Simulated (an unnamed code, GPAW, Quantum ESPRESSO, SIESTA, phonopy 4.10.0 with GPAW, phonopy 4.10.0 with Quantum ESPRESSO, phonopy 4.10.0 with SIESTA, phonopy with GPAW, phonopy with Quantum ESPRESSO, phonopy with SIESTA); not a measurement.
# Si3Ru (Pm-3m): frozen phonons in the unit cell

Aim: the zone-centre modes of Si3Ru (Pm-3m) from the forces on displaced atoms, in more than one program.

Main program and level: Quantum ESPRESSO 7.5; DFT LDA, scalar-relativistic, plane waves, JTH PAW pseudopotentials (first level).

Most raw output is cut from this account.

The structure was built from a prototype and need not be the compound's stable phase.

### Step 1. Starting point

The structure is cubic, space group Pm-3m (No. 221). Conventional cell: a = 3.834 Å, b = 3.834 Å, c = 3.834 Å, α = 90.00°, β = 90.00°, γ = 90.00°. Ru has 12 Si at 2.71 Å nearest. Nearest to Si lie 4 Ru at 2.71 Å and 8 Si at 2.71 Å. Farther neighbours are not listed.

### Step 2. A first look

A cheap run with smearing and empty bands tells whether the crystal has a gap, which sets the smearing width and the k meshes later on.

This step: DFT PBEsol, scalar-relativistic, plane waves, PAW; PAW set soft_1 (unnamed code).

Contents of input.yaml:

```yaml
crystal:
  lattice:
    - [3.83386172, 0.0, 0.0]
    - [0.0, 3.83386172, 0.0]
    - [0.0, 0.0, 3.83386172]
  atoms:
    - { symbol: Ru, position: [0.0, 0.0, 0.0] }
    - { symbol: Si, position: [0.0, 0.5, 0.5] }
    - { symbol: Si, position: [0.5, 0.0, 0.5] }
    - { symbol: Si, position: [0.5, 0.5, 0.0] }
kpoints:
  mp_grid: { grid: [6, 6, 6] }
hamiltonian:
  xc: pbesol
  pseudopotentials: { kind: paw, paw: { folder: soft_1 }, xc_functional: pbe }
scf:
  occupations: { method: gaussian, width: 0.1 }
output:
  forces: true
  stress: true
  eigenvalues: true
```

Command:

```console
> dft run input.yaml --threads 2 --pin off --max-ram 5120MiB --backend cpu --events-out ev --progress --plain --runs-dir out
```

Elapsed: 1.5 s, on 2 threads of Arm Neoverse V1, shared host; peak memory 0.31 GiB; 2.2 s of CPU time.

Worked out from the results:

| Item | Value |
| --- | --- |
| pressure | -9.744 GPa |
| volume per atom | 14.09 Å³ |
| gap on the k-mesh | 0 eV |

No gap opens on this mesh, so smearing is kept; the start stands at -9.7 GPa.

### Step 3. Relaxing the cell, Quantum ESPRESSO LDA

A level has its own equilibrium cell, which is sought here; levels that aren't relaxed below take the first one's cell. Plane waves with JTH PAW potentials: the basis doesn't move with the atoms and converges with the cutoff.

This step: DFT LDA, scalar-relativistic, plane waves, JTH PAW pseudopotentials (Quantum ESPRESSO 7.5).

Contents of relax.py:

```python
import os
import numpy as np
from ase.io import read, write
from ase.calculators.espresso import Espresso, EspressoProfile
from ase.constraints import FixSymmetry
from ase.optimize import BFGS
from ase.filters import FrechetCellFilter

def calculator(label):
    return Espresso(profile=EspressoProfile(command='mpirun -n 2 pw.x -nk 2', pseudo_dir=os.path.abspath('pseudo')), directory=label,
                    pseudopotentials={'Ru': 'Ru.upf', 'Si': 'Si.upf'}, kpts=(12, 12, 12),
                    input_data=dict(ecutwfc=54.0, ecutrho=270.0, occupations='smearing', smearing='fd', degauss=0.00735, conv_thr=1e-10,
                                    mixing_beta=0.7, electron_maxstep=200, tprnfor=True, tstress=True))

atoms = read('POSCAR')
atoms.set_constraint(FixSymmetry(atoms, symprec=1e-3))
atoms.calc = calculator('relax')
opt = BFGS(FrechetCellFilter(atoms), trajectory='relax.traj')
if not opt.run(fmax=0.002, steps=80):
    raise RuntimeError('relaxation not converged')
print('cell', atoms.cell.cellpar().round(4), 'volume per atom', round(atoms.get_volume() / len(atoms), 4))
```

Contents of POSCAR:

```
Ru Si
 1.0000000000000000
     3.8338617199999998    0.0000000000000000    0.0000000000000000
     0.0000000000000000    3.8338617199999998    0.0000000000000000
     0.0000000000000000    0.0000000000000000    3.8338617199999998
 Ru  Si 
   1   3
Direct
  0.0000000000000000  0.0000000000000000  0.0000000000000000
  0.0000000000000000  0.5000000000000000  0.5000000000000000
  0.5000000000000000  0.0000000000000000  0.5000000000000000
  0.5000000000000000  0.5000000000000000  0.0000000000000000
```

Command:

```console
> python relax.py
```

The steps of the relaxation:

```
step  energy less that of the first step (eV)  volume (Å³)
   1                                   0.0000        56.35
   2                                  -0.0401        55.75
   3                                  -0.1719        51.27
   4                                  -0.1747        51.85
   5                                  -0.1747        51.79
```

| conventional cell, symmetrised | before | after | change |
| --- | --- | --- | --- |
| a (Å) | 3.834 | 3.727 | -2.8 % |
| b (Å) | 3.834 | 3.727 | -2.8 % |
| c (Å) | 3.834 | 3.727 | -2.8 % |
| volume (Å³/atom) | 14.09 | 12.95 | -8.1 % |

Final coordinates:

```cif
data_structure
_symmetry_space_group_name_H-M 'P 1'
_symmetry_Int_Tables_number 1
_cell_length_a 3.7275
_cell_length_b 3.7275
_cell_length_c 3.7275
_cell_angle_alpha 90.000
_cell_angle_beta 90.000
_cell_angle_gamma 90.000
_cell_volume 51.79
loop_
_atom_site_label
_atom_site_type_symbol
_atom_site_fract_x
_atom_site_fract_y
_atom_site_fract_z
_atom_site_occupancy
Ru1 Ru 0.00000 0.00000 0.00000 1
Si2 Si 0.00000 0.50000 0.50000 1
Si3 Si 0.50000 0.00000 0.50000 1
Si4 Si 0.50000 0.50000 0.00000 1
```

Numbers from this step:

```yaml
volume_per_atom: 12.95 Å³
```

The cutoff is raised for this step, since the stress converges more slowly than the forces and a low one would shrink the cell.

### Step 4. Displaced cells, Quantum ESPRESSO LDA (own cell)

At the zone centre all cells move alike, so single atoms of the unit cell are moved, by 0.02 Å along the few directions that symmetry leaves unlike.

Contents of forces.py:

```python
import os
import numpy as np
from ase.io import read, write
from ase.calculators.espresso import Espresso, EspressoProfile
from glob import glob

def calculator(label):
    return Espresso(profile=EspressoProfile(command='mpirun -n 2 pw.x -nk 2', pseudo_dir=os.path.abspath('pseudo')), directory=label,
                    pseudopotentials={'Ru': 'Ru.upf', 'Si': 'Si.upf'}, kpts=(12, 12, 12),
                    input_data=dict(ecutwfc=40.0, ecutrho=200.0, occupations='smearing', smearing='fd', degauss=0.00735, conv_thr=1e-10,
                                    mixing_beta=0.7, electron_maxstep=200, tprnfor=True, tstress=False))

forces = []
for name in sorted(glob('POSCAR-*')):
    atoms = read(name, format='vasp')
    atoms.calc = calculator(name.replace('POSCAR', 'disp'))
    forces.append(atoms.get_forces())
    print(name, 'energy', round(atoms.get_potential_energy(), 6), 'eV  largest force', round(float(abs(forces[-1]).max()), 5), 'eV/A', flush=True)
np.save('forces.npy', np.array(forces))
```

Contents of POSCAR:

```
Ru Si
 1.0000000000000000
     3.7274740999999976    0.0000000000000000    0.0000000000000000
     0.0000000000000000    3.7274740999999976    0.0000000000000000
     0.0000000000000000    0.0000000000000000    3.7274740999999976
 Ru  Si 
   1   3
Direct
  0.0000000000000000  0.0000000000000000  0.0000000000000000
  0.0000000000000000  0.5000000000000000  0.5000000000000000
  0.5000000000000000  0.0000000000000000  0.5000000000000000
  0.5000000000000000  0.5000000000000000  0.0000000000000000
```

Contents of displace.py:

```python
import phonopy
from phonopy.interface.calculator import read_crystal_structure, write_supercells_with_displacements

cell, info = read_crystal_structure('POSCAR', interface_mode='vasp')
ph = phonopy.Phonopy(cell, supercell_matrix=[1, 1, 1], primitive_matrix='P')
ph.generate_displacements(distance=0.02)
write_supercells_with_displacements('vasp', ph.supercell, ph.supercells_with_displacements)
ph.save('phonopy_disp.yaml')
print(len(ph.supercells_with_displacements), 'displaced supercells of', len(ph.supercell), 'atoms')
```

Command:

```console
> python displace.py
> python forces.py
```

The largest force components lie between 0.055 and 0.078 eV/Å. The forces are taken at 40 Ry, well under the cutoff of the relaxation, so they carry a larger basis error.

### Step 5. Force constants by phonopy, Quantum ESPRESSO LDA (own cell)

Forces over shifts give the constants, symmetry fills in the rest, and the drift of the forces is removed so that the acoustic modes vanish at Γ.

Contents of phonons.py:

```python
import numpy as np
import phonopy

ph = phonopy.load('phonopy_disp.yaml', produce_fc=False, is_nac=False)
f = np.load('forces.npy')
ph.forces = f - f.mean(axis=1, keepdims=True)
ph.produce_force_constants()
ph.symmetrize_force_constants()
ph.run_qpoints([[0, 0, 0]])
print('THz', np.round(ph.qpoints.frequencies[0], 3))
ph.set_irreps([0, 0, 0], degeneracy_tolerance=0.05)
ph.show_irreps()
```

Command:

```console
> python phonons.py
```

Worked out from the results:

```
highest optical zone-centre mode (no LO-TO term) : 291.7 cm⁻¹
lowest optical zone-centre mode                  : -143.2 cm⁻¹
```

No LO-TO term; unit eigenvectors of the mass-weighted matrix. Modes at Γ, with each element's share of the kinetic energy (negative means imaginary):

```
mode  frequency (cm⁻¹)  symmetry  Ru %  Si %
   1            -143.2       T1u    41    59
   2            -143.2       T1u    41    59
   3            -143.2       T1u    41    59
   4               0.0       T1u    55    45
   5               0.0       T1u    55    45
   6               0.0       T1u    55    45
   7             139.5       T2u     0   100
   8             139.5       T2u     0   100
   9             139.5       T2u     0   100
  10             291.7       T1u     4    96
  11             291.7       T1u     4    96
  12             291.7       T1u     4    96
```

Displacements in mode 2 (-143.2 cm⁻¹), the largest set to 1:
```
Ru1  0.00 -0.09 -0.52
Si2  0.00  0.07  0.43
Si3  0.00  0.17  0.43
Si4  0.00  0.07  1.00
```

Displacements in mode 7 (139.5 cm⁻¹), the largest set to 1:
```
Ru1  0.00  0.00  0.00
Si2  0.00  1.00  0.87
Si3  0.07  0.00 -0.87
Si4 -0.07 -1.00  0.00
```

The lowest optical mode at Γ is imaginary, 143i cm⁻¹.

### Step 6. The level's own cell, GPAW LDA

A level has its own equilibrium cell, which is sought here; levels that aren't relaxed below take the first one's cell. Plane waves don't move with the atoms and converge with the cutoff; the PAW setups add fixed atomic parts.

This step: DFT LDA, scalar-relativistic, plane waves, GPAW PAW setups (GPAW 26.7.0).

Contents of relax.py:

```python
import os
import numpy as np
from ase.io import read, write
from gpaw import GPAW, PW, FermiDirac
from ase.constraints import FixSymmetry
from ase.optimize import BFGS
from ase.filters import FrechetCellFilter

def calculator(label):
    return GPAW(mode=PW(650), xc='LDA', kpts={'size': (12, 12, 12), 'gamma': True}, occupations=FermiDirac(0.1),
                convergence={'forces': 1e-4, 'density': 1e-7}, maxiter=200, txt=label + '.txt')

atoms = read('POSCAR')
atoms.set_constraint(FixSymmetry(atoms, symprec=1e-3))
atoms.calc = calculator('relax')
opt = BFGS(FrechetCellFilter(atoms), trajectory='relax.traj')
if not opt.run(fmax=0.002, steps=80):
    raise RuntimeError('relaxation not converged')
print('cell', atoms.cell.cellpar().round(4), 'volume per atom', round(atoms.get_volume() / len(atoms), 4))
```

POSCAR is that of step 4.

Command:

```console
> mpirun -n 2 gpaw python relax.py
```

Step by step:

```
step  energy less that of the first step (eV)  volume (Å³)
   1                                   0.0000        51.79
   2                                  -0.0001        51.82
   3                                  -0.0005        52.00
```

| conventional cell, symmetrised | before | after | change |
| --- | --- | --- | --- |
| a (Å) | 3.727 | 3.733 | +0.1 % |
| b (Å) | 3.727 | 3.733 | +0.1 % |
| c (Å) | 3.727 | 3.733 | +0.1 % |
| volume (Å³/atom) | 12.95 | 13.00 | +0.4 % |

Final coordinates:

```cif
data_structure
_symmetry_space_group_name_H-M 'P 1'
_symmetry_Int_Tables_number 1
_cell_length_a 3.7326
_cell_length_b 3.7326
_cell_length_c 3.7326
_cell_angle_alpha 90.000
_cell_angle_beta 90.000
_cell_angle_gamma 90.000
_cell_volume 52.00
loop_
_atom_site_label
_atom_site_type_symbol
_atom_site_fract_x
_atom_site_fract_y
_atom_site_fract_z
_atom_site_occupancy
Ru1 Ru 0.00000 0.00000 0.00000 1
Si2 Si 0.00000 0.50000 0.50000 1
Si3 Si 0.50000 0.00000 0.50000 1
Si4 Si 0.50000 0.50000 0.00000 1
```

Worked out from the results:

```
volume per atom : 13.00 Å³
```

Its volume is 0.4 % above that of the first level. The cutoff is raised for this step, since the stress converges more slowly than the forces and a low one would shrink the cell.

### Step 7. Displaced cells, GPAW LDA (own cell)

Contents of forces.py:

```python
import os
import numpy as np
from ase.io import read, write
from gpaw import GPAW, PW, FermiDirac
from glob import glob
from ase.parallel import parprint, world

def calculator(label):
    return GPAW(mode=PW(600), xc='LDA', kpts={'size': (12, 12, 12), 'gamma': True}, occupations=FermiDirac(0.1),
                convergence={'forces': 1e-4, 'density': 1e-7}, maxiter=200, txt=label + '.txt')

forces = []
for name in sorted(glob('POSCAR-*')):
    atoms = read(name, format='vasp')
    atoms.calc = calculator(name.replace('POSCAR', 'disp'))
    forces.append(atoms.get_forces())
    parprint(name, 'energy', round(atoms.get_potential_energy(), 6), 'eV  largest force', round(float(abs(forces[-1]).max()), 5), 'eV/A', flush=True)
if world.rank == 0:
    np.save('forces.npy', np.array(forces))
```

Contents of POSCAR:

```
Ru Si
 1.0000000000000000
     3.7325818999999978    0.0000000000000000    0.0000000000000000
     0.0000000000000000    3.7325818999999978    0.0000000000000000
     0.0000000000000000    0.0000000000000000    3.7325818999999978
 Ru  Si 
   1   3
Direct
  0.0000000000000000  0.0000000000000000  0.0000000000000000
  0.0000000000000000  0.5000000000000000  0.5000000000000000
  0.5000000000000000  0.0000000000000000  0.5000000000000000
  0.5000000000000000  0.5000000000000000  0.0000000000000000
```

displace.py is that of step 4.

Command:

```console
> python displace.py
> mpirun -n 2 gpaw python forces.py
```

Worked out from the results:

```yaml
net_force_left_over_by_displaced_cell: 0, 0 eV/Å
```

The largest force components lie between 0.055 and 0.078 eV/Å.

### Step 8. Force constants by phonopy, GPAW LDA (own cell)

phonons.py is that of step 5.

Command:

```console
> python phonons.py
```

Worked out from the results:

- highest optical zone-centre mode (no LO-TO term): 292.5 cm⁻¹
- lowest optical zone-centre mode: -143.6 cm⁻¹

No LO-TO term; unit eigenvectors of the mass-weighted matrix. The modes at Γ (shares of kinetic energy by element, %) (negative means imaginary):

```
mode  frequency (cm⁻¹)  symmetry  Ru %  Si %
   1            -143.6       T1u    41    59
   2            -143.6       T1u    41    59
   3            -143.6       T1u    41    59
   4               0.0       T1u    55    45
   5               0.0       T1u    55    45
   6               0.0       T1u    55    45
   7             136.3       T2u     0   100
   8             136.3       T2u     0   100
   9             136.3       T2u     0   100
  10             292.5       T1u     4    96
  11             292.5       T1u     4    96
  12             292.5       T1u     4    96
```

The highest optical mode goes from 291.7 cm⁻¹ in the first level to 292.5 cm⁻¹, in a cell 0.4 % larger.

### Step 9. The two compared: Quantum ESPRESSO LDA JTH PAW 40 (own cell) and GPAW LDA 600 (own cell)

Both runs label their modes, so like is set beside like.

Numbers from this step:

| Quantity | Value |
| --- | --- |
| root-mean-square difference | 1.93 cm⁻¹ |
| largest difference | 3.21 cm⁻¹ |

Optical modes, paired by symmetry label. Frequencies side by side, by row:

| q (reciprocal lattice) | mode | Quantum ESPRESSO LDA JTH PAW 40 (own cell) (cm⁻¹) | GPAW LDA 600 (own cell) (cm⁻¹) |
| --- | --- | --- | --- |
| 0 0 0 | 1 | -143.2 | -143.6 |
| 0 0 0 | 2 | -143.2 | -143.6 |
| 0 0 0 | 3 | -143.2 | -143.6 |
| 0 0 0 | 7 | 139.5 | 136.3 |
| 0 0 0 | 8 | 139.5 | 136.3 |
| 0 0 0 | 9 | 139.5 | 136.3 |
| 0 0 0 | 10 | 291.7 | 292.5 |
| 0 0 0 | 11 | 291.7 | 292.5 |
| 0 0 0 | 12 | 291.7 | 292.5 |

The largest difference on the solved modes is 3.2 cm⁻¹, 1.1 % of the first level's highest frequency, on a mode that goes from 140 to 136 cm⁻¹.

### Step 10. Displaced cells, SIESTA PBEsol DZP

Strictly confined atomic orbitals (DZP) keep the basis small; forces then carry an error of the basis and a ripple from the real-space grid.

This step: DFT PBEsol, numerical atomic orbitals (DZP), PseudoDojo norm-conserving pseudopotentials converted to PSML (SIESTA 5.4.2).

Contents of forces.py:

```python
import os
import numpy as np
from ase.io import read, write
from ase.units import Rydberg
from ase.calculators.siesta import Siesta
from ase.calculators.siesta.parameters import Species
from glob import glob

def calculator(label):
    return Siesta(label='siesta', directory=label, command='mpirun -n 2 siesta < PREFIX.fdf > PREFIX.out', xc='PBEsol', basis_set='DZP',
                  energy_shift=0.002 * Rydberg, mesh_cutoff=800 * Rydberg, spin='non-polarized', pseudo_path=os.path.abspath('pseudo'), symlink_pseudos=True,
                  species=[Species(symbol=e, basis_set='DZP', pseudopotential=e + '.psml') for e in ['Ru', 'Si']],
                  fdf_arguments={'kgrid.MonkhorstPack': ['12 0 0 0.0', '0 12 0 0.0', '0 0 12 0.0'], 'SCF.DM.Tolerance': 1e-6, 'MaxSCFIterations': 200, 'SCF.MustConverge': True,
                                 'ElectronicTemperature': '0.1 eV', 'SCF.Mixer.Weight': 0.2, 'SCF.Mixer.History': 8, 'Diag.ParallelOverK': True,
                                 'Grid.CellSampling': ['0.5 0.5 0.0', '0.5 0.0 0.5', '0.0 0.5 0.5']})

forces = []
for name in sorted(glob('POSCAR-*')):
    atoms = read(name, format='vasp')
    atoms.calc = calculator(name.replace('POSCAR', 'disp'))
    forces.append(atoms.get_forces())
    print(name, 'energy', round(atoms.get_potential_energy(), 6), 'eV  largest force', round(float(abs(forces[-1]).max()), 5), 'eV/A', flush=True)
np.save('forces.npy', np.array(forces))
```

Contents of POSCAR:

```
Ru Si
 1.0000000000000000
     3.7274740999999976    0.0000000000000000    0.0000000000000000
     0.0000000000000000    3.7274740999999976    0.0000000000000000
     0.0000000000000000    0.0000000000000000    3.7274740999999976
 Ru  Si 
   1   3
Direct
  0.0000000000000000  0.0000000000000000  0.0000000000000000
  0.0000000000000000  0.5000000000000000  0.5000000000000000
  0.5000000000000000  0.0000000000000000  0.5000000000000000
  0.5000000000000000  0.5000000000000000  0.0000000000000000
```

displace.py is that of step 7.

Command:

```console
> python displace.py
> python forces.py
```

Numbers from this step:

* net force left over, by displaced cell: 7.60e-4, 1.00e-5 eV/Å

The largest force components lie between 0.068 and 0.084 eV/Å.

### Step 11. Force constants by phonopy, SIESTA PBEsol DZP

phonons.py is that of step 8.

Command:

```console
> python phonons.py
```

Numbers from this step:

| Quantity | Value |
| --- | --- |
| highest optical zone-centre mode (no LO-TO term) | 330.9 cm⁻¹ |
| lowest optical zone-centre mode | -116.7 cm⁻¹ |

(Continued in part 2 of 2.)

[Host names and launcher messages were left out of these logs when they were recorded.]

[Logs are printed without paths, hosts, clocks, repeated set-up lines and the standing remarks that a program may print on its own settings, such as how far it seeks lower states.]

[Hosts, paths, dates, database ids (printed as entryN), source tags and the programs' standing remarks are cut or masked in the printed files.]
